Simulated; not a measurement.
Computed results, one entry a study.

```
! title: (BP)2(SiC)2 [001] superlattice, started as zinc blende: the cell at rest
! method: DFT PBEsol, scalar-relativistic, plane waves, PAW
! program: unnamed code
! settings of one run: cutoff 420 eV, 12×12×4 k-mesh, Gaussian occupations, smearing width 0.01 eV
! cost: 4 runs, 45 s in all on 8 threads of Arm Neoverse V1, shared host (the runs of this entry)
! notes: The structure was built from a prototype and need not be the compound’s stable phase. The starting cell was built on a prototype and not taken from a measurement, so the phase need not exist.
! space group after relaxation (within 0.01 Å): Pmm2
! lattice constant a: 3.150 Å
! lattice constant b: 3.153 Å
! lattice constant c: 8.949 Å
! volume per atom: 11.1 Å³
! gap on the k-mesh: 0.0543 eV
CELL_PARAMETERS angstrom
2.22976 2.22976 0.00000
-2.22704 2.22704 0.00000
0.00000 0.00000 8.94892
ATOMIC_POSITIONS crystal
B 0.00000 0.00000 0.97612
B 0.50000 0.50000 0.23388
C 0.50000 0.00000 0.64296
C 0.00000 0.50000 0.88172
P 0.50000 0.00000 0.10669
P 0.00000 0.50000 0.35896
Si 0.00000 0.00000 0.53090
Si 0.50000 0.50000 0.76876
```

[Logs are printed without paths, hosts, clocks, repeated set-up lines and the standing remarks that a program may print on its own settings, such as how far it seeks lower states.]

[Hosts, paths, dates, database ids (printed as entryN), source tags and the programs' standing remarks are cut or masked in the printed files.]
